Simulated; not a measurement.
## One crystal, many levels of theory: WS2 (layered bulk) (P6_3/mmc)

Wanted: a ladder of band gaps for WS2 (layered bulk) (P6_3/mmc), from density functionals to G0W0.

Program: an electronic-structure code. Level of theory: density functionals, hybrids and G0W0, plane waves, PAW. Results are calculated unless marked as measured.

### Step 1. The structure

The structure is hexagonal, space group P6_3/mmc (No. 194). The conventional cell has a = 3.115 Å, b = 3.115 Å, c = 11.777 Å, α = 90.00°, β = 90.00°, γ = 120.00°. Nearest to W lie 6 S at 2.39 Å. Nearest to S lie 3 W at 2.39 Å. Farther neighbours and most contacts between anions are not listed.

The structure was relaxed with PBEsol-D3(BJ). The runs that relaxed it are not among those shown. Spin-orbit coupling is left out unless a step names it.

The logs state that the PAW files were generated under PBE.

### Step 2. PBEsol on the 12×12×2 mesh

Levels along a band path and on the mesh show where this functional puts the band edges.

This step: DFT, PBEsol, plane waves, PAW; PAW set soft_1.

input.yaml reads:

```yaml
crystal:
  lattice:
    - [3.1149875803, 0.0, 0.0]
    - [-1.5574937902, 2.697658377, 0.0]
    - [0.0, 0.0, 11.7767699793]
  atoms:
    - { symbol: W, position: [0.3333333333, 0.6666666667, 0.25] }
    - { symbol: S, position: [0.6666666667, 0.3333333333, 0.3835053407] }
    - { symbol: S, position: [0.6666666667, 0.3333333333, 0.1164946593] }
    - { symbol: W, position: [0.6666666667, 0.3333333333, 0.75] }
    - { symbol: S, position: [0.3333333333, 0.6666666667, 0.8835053407] }
    - { symbol: S, position: [0.3333333333, 0.6666666667, 0.6164946593] }
kpoints:
  mp_grid: { grid: [12, 12, 2] }
  band_path:
    path:
      - [[0.0, 0.0, 0.0], [0.5, 0.0, 0.0], [0.33333333, 0.33333333, 0.0], [0.0, 0.0, 0.0], [0.0, 0.0, 0.5], [0.5, 0.0, 0.5], [0.33333333, 0.33333333, 0.5], [0.0, 0.0, 0.5]]
      - [[0.5, 0.0, 0.5], [0.5, 0.0, 0.0]]
      - [[0.33333333, 0.33333333, 0.5], [0.33333333, 0.33333333, 0.0]]
    npoints: 10
hamiltonian:
  xc: pbesol
  pseudopotentials: { kind: paw, paw: { folder: soft_1 }, xc_functional: pbe }
scf:
  occupations: { method: fermi_dirac, width: 0.02 }
  n_extra_bands: 6
output:
  eigenvalues: true
  write_density: true
  write_potential: true
  elf: true
  volumetric_format: npy
```

Launch:

```console
$ dft run input.yaml --threads 3 --pin off --max-ram 92160MiB --backend cuda --events-out ev --progress --plain --runs-dir out --devices 1 --max-vram 13GiB
```

Numbers of over 12 decimals in the logs are rounded to 6 here.

Log:

```text
scf.n_extra_bands = 6 over 26 filled bands (N_el = 52.0): the run solves 32 bands
GPUs: using 1 of 1 available (devices: 1).
Engine: dft, x86_64-unknown-linux-gnu
Pseudopotentials: kind: paw
Pseudopotential: W, paw, valence charge 14, recommended cutoff 420 eV (normal), soft_1/W.paw
Pseudopotential: S, paw, valence charge 6, recommended cutoff 420 eV (normal), soft_1/S.paw
Functional definition: PBEsol
  exchange = pbesol_x
  correlation = pbesol_c
device memory: the entry about to start is reckoned to put 2.5 GiB on a device that reports 49.3 GiB free (of which the cap on the GPU budget leaves the run 13.0 GiB)
GPU FFT provider: cuFFT
GPU libraries: cuBLAS 13.8.2, cuFFT 12.4.0, cuSOLVER 12.3.4
Crystal: 6 atoms, lattice volume = 98.962 Å³
Basis set: ecut = 420 eV, 1923 PW (Γ)
Bands: 32, of which v1, the nominal top of the filled ones, is band 26 counted from 1 (25 counted from 0)
Symmetry: 24 space group operations
Space group: P63/mmc (ITA 194), of the structure as read, at distance tolerance 4.6e-5 Å
k-points: 38 of 288
Non-local potential: W, projectors of the file, l = 0: 3, l = 1: 2, l = 2: 2, l = 3: 1
Non-local potential: S, projectors of the file, l = 0: 2, l = 1: 2, l = 2: 1
PAW form: soft (Blöchl's): semilocal exchange-correlation on the pseudo side does not see the compensation charge
PAW frozen core: W, regenerated for the run's functional, and the local potential with it (the file was generated under x = pbe(κ = 0.804, μ = 0.219515), c = pbe(β = 0.066725))
PAW frozen core: S, regenerated for the run's functional, and the local potential with it (the file was generated under x = pbe(κ = 0.804, μ = 0.219515), c = pbe(β = 0.066725))
PAW one-centre angular grid: W, 590 points (default); XC on 64 Gauss nodes
PAW one-centre angular grid: S, 110 points (default); XC on 64 Gauss nodes
Initial density: superposition of atomic densities (chi_scale 0.1, normalization cell, long waves kept (reshape's long-wave potential 0.02 eV rms))
Initial wavefunctions: pseudopotential atomic-orbital guess
GPU buffer pool allocated for 46080 grid points (all kernels)
GPU transforms: local potential and band sums: pruned to the plane-wave sphere, on 24×24×80
Functional: x = pbesol(κ = 0.804, μ = 0.123457), c = pbesol(β = 0.046)
SCF iter   1: F=—  HF=-24061.087633 eV  |F-HF|=—  |Δ(HF+E_count)|=         —  Δρ=4.26e-2  dr2=3.56e0  ethr=3.10e-3  ⟨swp⟩=9.6  Hψ=7146  notcnv=0
preconditioner: auto → Resta (q_TF=auto, 2.451 Å⁻¹)  ε∞=7.6  [insulator: Δε(μ)=0.603 eV  Ē_g=8.707 eV  σ=0.020 eV  W_gap=1.00  n_scr=26 (ndim 8)  ℏωp=22.4 eV  f_vac=0.000  D(μ)=0.00/eV (n_scr^D=0)  ε∞_Penn≈7.6]
SCF iter   2: F=—  HF=-24060.362210 eV  |F-HF|=—  |Δ(HF+E_count)|=   7.25e-1  Δρ=2.47e-2  dr2=9.86e-1  ethr=3.10e-3  ⟨swp⟩=3.1  Hψ=2140  notcnv=0
SCF iter   3: F=—  HF=-24060.097966 eV  |F-HF|=—  |Δ(HF+E_count)|=   2.64e-1  Δρ=6.05e-3  dr2=6.61e-2  ethr=1.90e-3  ⟨swp⟩=2.9  Hψ=2153  notcnv=0
SCF iter   4: F=—  HF=-24060.088401 eV  |F-HF|=—  |Δ(HF+E_count)|=   9.57e-3  Δρ=2.68e-3  dr2=8.00e-3  ethr=1.27e-4  ⟨swp⟩=3.2  Hψ=2335  notcnv=0  defer=19
SCF iter   5: F=—  HF=-24060.088733 eV  |F-HF|=—  |Δ(HF+E_count)|=   3.32e-4  Δρ=5.72e-4  dr2=1.11e-3  ethr=1.54e-5  ⟨swp⟩=2.2  Hψ=2008  notcnv=0  defer=19
SCF iter   6: F=—  HF=-24060.088765 eV  |F-HF|=—  |Δ(HF+E_count)|=   3.15e-5  Δρ=1.88e-4  dr2=4.24e-5  ethr=2.13e-6  ⟨swp⟩=2.0  Hψ=1734  notcnv=0  defer=19
SCF iter   7: F=—  HF=-24060.088920 eV  |F-HF|=—  |Δ(HF+E_count)|=   1.56e-4  Δρ=4.38e-5  dr2=2.30e-6  ethr=8.16e-8  ⟨swp⟩=2.0  Hψ=1852  notcnv=0  defer=19
SCF iter   8: F=-24060.088923 eV  HF=-24060.088922 eV  |F-HF|=4.21e-8  |Δ(HF+E_count)|=   2.09e-6  Δρ=5.81e-6  dr2=3.50e-8  ethr=1.92e-10  ⟨swp⟩=5.8  Hψ=5504  notcnv=0
SCF 1 converged in 8 iterations: F = -24060.088923 eV  dr2 = 3.50e-8
[...]
device memory: the entry about to start is reckoned to put 1.7 GiB on a device that reports 48.6 GiB free (of which the cap on the GPU budget leaves the run 13.0 GiB)
NSCF: frozen V_eff on 93 k-points
SCF converged after 8 iterations
Free energy (F): -24060.088923 eV
Harris-Foulkes:  -24060.088922 eV  (|F-HF|=4.21e-8)
Internal energy: -24060.088923 eV  (E = F + TS)
E sigma→0 (E₀):  -24060.088923 eV
Fermi energy:    13.291425 eV
--- Per-component energies (eV) ---
  E_band       = -317.849736
  E_kinetic    = 1274.565357
  E_local      = -3030.853512  (includes V_loc(G=0)·N_el)
  E_nonlocal   = 94.007044
  E_hartree    = 1254.875592
  E_xc         = -887.800445
  E_vxc        = -797.859307  (∫ρ·V_xc dr)
  E_paw        = -19271.705682  (= ΣΔE_a)
  E_vpaw       = -367.460100  (= ΣTr[D̂ρ^β])
  E_aug_tail   = 0.000308  (compensation charges beyond the density's cutoff)
  E_ewald      = -3493.869098
  E_core_change = 0.691513  (= ΣΔE_core)
  E_smearing   = -0.000000  (= −TS)
  E_closure    = -0.000000  (closes the sum)
  Σ components = -24060.088923   (vs F -24060.088923, Δ=0.00e0)
--- Band table (eV; the first three rows and the last of 38) ---
  k-point 0: bands = [... 22 lower, 10.6946, 11.3822, 11.7139, 12.9788, 15.1831, 15.1831, 15.2008, 15.2008, ... 2 higher]
  k-point 1: bands = [... 22 lower, 10.6437, 10.6437, 12.6680, 12.6680, 15.1732, 15.1732, 15.1732, 15.1732, ... 2 higher]
  k-point 2: bands = [... 22 lower, 10.6763, 11.4146, 11.7946, 12.6787, 15.0501, 15.0977, 15.1030, 15.1701, ... 2 higher]
  k-point 37: bands = [... 22 lower, 9.6195, 9.6195, 12.1126, 12.1126, 14.2429, 14.2429, 15.2483, 15.2483, ... 2 higher]
```

Run time: 7.8 s. Hardware: 1 × NVIDIA H100 80GB HBM3 (shared by 6 runs) with 3 threads of AMD EPYC 7R13 (Zen 3), shared host; peak memory 0.91 GiB.

Numbers from this step:

| Item | Value |
| --- | --- |
| filled bands | 26 |
| gap | 0.6610 eV |
| valence top at | Γ |
| conduction bottom at | k = (0.167, 0.167, 0.000) |
| least direct gap | 1.922 eV |

Over mesh and path the gap is 0.661 eV, from k = Γ to k = (0.167, 0.167, 0.000). The least direct gap found is 1.922 eV, at k = (0.333, 0.333, 0.000).

### Step 3. PBEsol+SOC on the 12×12×2 mesh

This run has two-component orbitals with spin-orbit coupling.

This step: DFT, PBEsol with spin-orbit coupling, plane waves, PAW; PAW set soft_1.

input.yaml reads:

```yaml
crystal:
  lattice:
    - [3.1149875803, 0.0, 0.0]
    - [-1.5574937902, 2.697658377, 0.0]
    - [0.0, 0.0, 11.7767699793]
  atoms:
    - { symbol: W, position: [0.3333333333, 0.6666666667, 0.25] }
    - { symbol: S, position: [0.6666666667, 0.3333333333, 0.3835053407] }
    - { symbol: S, position: [0.6666666667, 0.3333333333, 0.1164946593] }
    - { symbol: W, position: [0.6666666667, 0.3333333333, 0.75] }
    - { symbol: S, position: [0.3333333333, 0.6666666667, 0.8835053407] }
    - { symbol: S, position: [0.3333333333, 0.6666666667, 0.6164946593] }
kpoints:
  mp_grid: { grid: [12, 12, 2] }
  band_path:
    path:
      - [0.0, 0.0, 0.0]
      - [0.5, 0.0, 0.0]
      - [0.33333333, 0.33333333, 0.0]
      - [0.0, 0.0, 0.5]
      - [0.5, 0.0, 0.5]
      - [0.33333333, 0.33333333, 0.5]
      - [0.1666666667, 0.1666666667, 0.0]
    npoints: 1
hamiltonian:
  xc: pbesol
  pseudopotentials: { kind: paw_fr, paw: { folder: soft_1 }, xc_functional: pbe }
scf:
  occupations: { method: fermi_dirac, width: 0.02 }
  n_extra_bands: 12
magnetization:
  noncollinear: true
  spin_orbit: true
output:
  eigenvalues: true
```

Log:

```text
[...]
GPUs: using 1 of 1 available (devices: 1).
[...]
non-collinear run that drives no moment, with spin-orbit: no starting moment large enough to seed its density (crystal.atoms[].spin), no starting occupations that ask for one, no magnetisation constraint and no magnetic field, so the semilocal B_xc is pinned to zero
[...]
GPU FFT provider: cuFFT
GPU libraries: cuBLAS 13.8.2, cuFFT 12.4.0, cuSOLVER 12.3.4
Crystal: 6 atoms, lattice volume = 98.962 Å³
Basis set: ecut = 420 eV, 1923 PW (Γ)
Bands: 64, of which v1, the nominal top of the filled ones, is band 52 counted from 1 (51 counted from 0)
Symmetry: 24 space group operations + 24 with time reversal
[...]
k-points: 38 of 288
Projection manifold: j_resolved (fully-relativistic pseudo-atomic orbitals)
[...]
GPU buffer pool allocated for 46080 grid points (all kernels)
[...]
site 1: m = (+0.0000, +0.0000, +0.0000) μB, |m| = 0.0000 μB  (R = 0.99 Å)
  site 2: m = (+0.0000, +0.0000, +0.0000) μB, |m| = 0.0000 μB  (R = 0.99 Å)
  site 3: m = (+0.0000, +0.0000, +0.0000) μB, |m| = 0.0000 μB  (R = 0.99 Å)
  site 4: m = (+0.0000, +0.0000, +0.0000) μB, |m| = 0.0000 μB  (R = 0.99 Å)
  site 5: m = (+0.0000, +0.0000, +0.0000) μB, |m| = 0.0000 μB  (R = 0.99 Å)
Free energy (F): -24108.362961 eV
[...]
Internal energy: -24108.362961 eV  (E = F + TS)
E sigma→0 (E₀):  -24108.362961 eV
Fermi energy:    13.294067 eV
[...]
--- Band table (eV; the first three rows and the last of 38) ---
  k-point 0: bands = [... 48 lower, 11.7031, 11.7031, 12.9998, 12.9998, 15.0545, 15.0545, 15.1193, 15.1193, ... 8 higher]
  k-point 1: bands = [... 48 lower, 12.6849, 12.6849, 12.6849, 12.6849, 15.1146, 15.1146, 15.1146, 15.1146, ... 8 higher]
  k-point 2: bands = [... 48 lower, 11.7870, 11.7870, 12.6985, 12.6985, 14.9718, 14.9718, 14.9835, 14.9835, ... 8 higher]
  k-point 37: bands = [... 48 lower, 11.9230, 11.9230, 12.3139, 12.3139, 14.1883, 14.1883, 14.2369, 14.2369, ... 8 higher]
[key lines of the parts left out:]
SCF converged after 9 iterations
Magnetization: |M| = 0.0000 μB,  M = (+0.0000, +0.0000, +0.0000) μB
```

Elapsed: 15 s, on 1 × NVIDIA H100 80GB HBM3 (shared by 6 runs) with 3 threads; peak memory 0.93 GiB.

This step gave:

```yaml
gap: 0.6244 eV
valence_top_at: Γ
conduction_bottom_at: k = (0.167, 0.167, 0.000)
least_direct_gap: 1.710 eV
```

Over mesh and listed points the gap is 0.624 eV, from k = Γ to k = (0.167, 0.167, 0.000). The least direct gap found is 1.710 eV, at k = (0.333, 0.333, 0.000). PBEsol+SOC against PBEsol: 0.624 − 0.661 = −0.037 eV, with the same mesh, set of files (read in its fully relativistic form for the spin-orbit run) and cutoff, and both edges at the same k points. The spin-orbit run sees mesh and listed points alone, so its gap is an upper bound: the coupling can move an edge off these points, and the change over the zone, its sign included where it is small, is not known.

### Step 4. HSE06 on the 6×6×2 mesh

HSE06 mixes in a quarter of exact exchange at short range.

This step: DFT, HSE06, plane waves, PAW; PAW set soft_1.

input.yaml, the sections that differ from step 3:

```yaml
kpoints:
  mp_grid: { grid: [6, 6, 2] }
  band_path:
    path:
      - [0.0, 0.0, 0.0]
      - [0.5, 0.0, 0.0]
      - [0.33333333, 0.33333333, 0.0]
      - [0.0, 0.0, 0.5]
      - [0.5, 0.0, 0.5]
      - [0.33333333, 0.33333333, 0.5]
      - [0.1666666667, 0.1666666667, 0.0]
    npoints: 1
hamiltonian:
  xc: hse06
  pseudopotentials: { kind: paw, paw: { folder: soft_1 } }
scf:
  occupations: { method: fixed }
  n_extra_bands: 6
# crystal, output: as in step 3
# magnetization: removed
```

Log:

```text
[...]
GPUs: using 1 of 1 available (devices: 1).
[...]
davidson cushion auto → on  (no smearing: the cushion is to keep the highest requested band from converging to the state above it; pin scf.eigensolver.cushion to override)
[...]
GPU FFT provider: cuFFT
GPU libraries: cuBLAS 13.8.2, cuFFT 12.4.0, cuSOLVER 12.3.4
Crystal: 6 atoms, lattice volume = 98.962 Å³
Basis set: ecut = 420 eV, 1923 PW (Γ)
[...]
Fermi energy:    12.783999 eV
[...]
--- Band table (eV; the first three rows and the last of 14) ---
  k-point 0: bands = [... 22 lower, 10.2327, 11.0743, 11.2069, 12.7840, 15.6008, 15.6008, 15.6940, 15.6940, ... 2 higher]
  k-point 1: bands = [... 22 lower, 10.1740, 10.1740, 12.4105, 12.4105, 15.6480, 15.6480, 15.6480, 15.6480, ... 2 higher]
  k-point 2: bands = [... 22 lower, 9.9411, 11.0362, 11.0810, 11.6338, 14.8277, 15.1786, 15.5640, 15.6165, ... 2 higher]
  k-point 13: bands = [... 22 lower, 8.9168, 8.9168, 11.8793, 11.8793, 14.5356, 14.5356, 15.8103, 15.8103, ... 2 higher]
[key lines of the parts left out:]
Free energy (F): -24388.716846 eV
```

Run time: 16 s. Hardware: 1 × NVIDIA H100 80GB HBM3 (shared by 6 runs) with 3 threads; peak memory 1.3 GiB.

This step gave:

```
gap                     : 1.201 eV
valence top at          : Γ
conduction bottom at    : k = (0.167, 0.167, 0.000)
least direct gap        : 2.447 eV
exact-exchange fraction : 0.25
```

Over mesh and listed points the gap is 1.201 eV, from k = Γ to k = (0.167, 0.167, 0.000). The least direct gap found is 2.447 eV, at k = (0.333, 0.333, 0.000). HSE06 against PBEsol: 1.201 − 0.661 = +0.540 eV. The runs also differ in mesh (12×12×2 and 6×6×2), so how much of this comes from the functional alone is not known.

### Step 5. G0W0@PBEsol, 9×9×2 mesh, 412 empty bands, screening to 150 eV, PAW set soft_1 files

G0W0 replaces the xc potential by a self-energy built once from the orbitals of the start. Levels are corrected in the window of bands that the input names, at points of the mesh.

This step: G0W0 on PBEsol, plane waves, PAW; PAW set soft_1.

input.yaml reads:

```yaml
crystal:
  lattice:
    - [3.1149875803, 0.0, 0.0]
    - [-1.5574937902, 2.697658377, 0.0]
    - [0.0, 0.0, 11.7767699793]
  atoms:
    - { symbol: W, position: [0.3333333333, 0.6666666667, 0.25] }
    - { symbol: S, position: [0.6666666667, 0.3333333333, 0.3835053407] }
    - { symbol: S, position: [0.6666666667, 0.3333333333, 0.1164946593] }
    - { symbol: W, position: [0.6666666667, 0.3333333333, 0.75] }
    - { symbol: S, position: [0.3333333333, 0.6666666667, 0.8835053407] }
    - { symbol: S, position: [0.3333333333, 0.6666666667, 0.6164946593] }
kpoints:
  mp_grid: { grid: [9, 9, 2] }
hamiltonian:
  xc: pbesol
  pseudopotentials: { kind: paw, paw: { folder: soft_1 }, xc_functional: pbe }
scf:
  occupations: { method: fixed }
gw:
  n_empty_bands: 412
  ecut_chi: 150.0
  qp_bands: [v2, c2]
  qp_kpoints: band_edges
  screening: { model: contour_deformation }
```

Log:

```text
GPUs: using 1 of 1 available (devices: 1).
[...]
GPU FFT provider: cuFFT
GPU libraries: cuBLAS 13.8.2, cuFFT 12.4.0, cuSOLVER 12.3.4
Crystal: 6 atoms, lattice volume = 98.962 Å³
Basis set: ecut = 420 eV, 1923 PW (Γ)
Bands: 32, of which v1, the nominal top of the filled ones, is band 26 counted from 1 (25 counted from 0)
Symmetry: 24 space group operations
[...]
k-points: 24 of 162
[...]
1    28     15.1732   -13.7851    -4.3176   -18.4029  0.7621    15.4748    15.4735  root
[...]
23    25     12.1127   -18.6383     0.4146   -18.0790  0.7668    11.9679    11.9681  root
    23    26     12.1127   -18.6383     0.4146   -18.0790  0.7668    11.9679    11.9681  root
    23    27     14.2429   -15.8637    -3.9480   -20.1359  0.7652    14.5682    14.5671  root
    23    28     14.2429   -15.8637    -3.9480   -20.1359  0.7652    14.5682    14.5671  root
[key lines of the parts left out:]
SCF converged after 8 iterations
Free energy (F): -24060.088632 eV
Fermi energy:    12.978758 eV
```

Run time: 99 s. Hardware: 1 × NVIDIA H100 80GB HBM3 (shared by 6 runs) with 3 threads; peak memory 2.3 GiB.

This step gave:

| Quantity | Value |
| --- | --- |
| bands summed | 438 |
| RPA ε∞ on this mesh (eigenvalues) | 7.809, 14.15, 14.15 |
| plane waves in the screening matrix | 413 |
| G0W0 gap over the corrected points | 1.197 eV |
| k of the valence top | 0, 0, 0 |
| k of the conduction bottom | 0.1111, 0.2222, 0 |
| starting gap on the mesh | 0.7871 eV |
| Z at the valence top | 0.7634 |
| Z at the conduction bottom | 0.7732 |
| least direct G0W0 gap over the corrected points | 2.383 eV |

Over 14 of 24 irreducible mesh points the G0W0 gap is 1.197 eV, from k = Γ to k = (0.111, 0.222, 0.000). The PBEsol gap of this run on the mesh is 0.787 eV. The two states that bound the G0W0 gap lie that far apart at the start, so the correction of the gap is 1.197 − 0.787 = +0.410 eV.

(Part 1 of 2 ends here.)

[Paths, hosts, dates, memory and timing lines, banners, echoed tables and standing remarks are left out of the program output.]

[Logs are printed without paths, hosts, clocks, repeated set-up lines and the standing remarks that a program may print on its own settings, such as how far it seeks lower states.]

[Runs of the session that timed out or met a known fault of the program may be left out.]

[Cells called generated may have been cut or substituted from an entry of the Crystallography Open Database or the Materials Project.]

[Hosts, paths, dates, database ids (printed as entryN), source tags and the programs' standing remarks are cut or masked in the printed files.]

[Where an RPA ε∞ is given, it is that of the G0W0 mesh and is not shown converged in it. Names of k-points follow the symmetry that the program found, which can be lower than the space group named. Band edges on a path are those of the sampled points; other points can move an edge, and change direct to indirect where valleys lie close.]

[Hybrid gaps are those of their k-mesh and are not shown converged in it.]
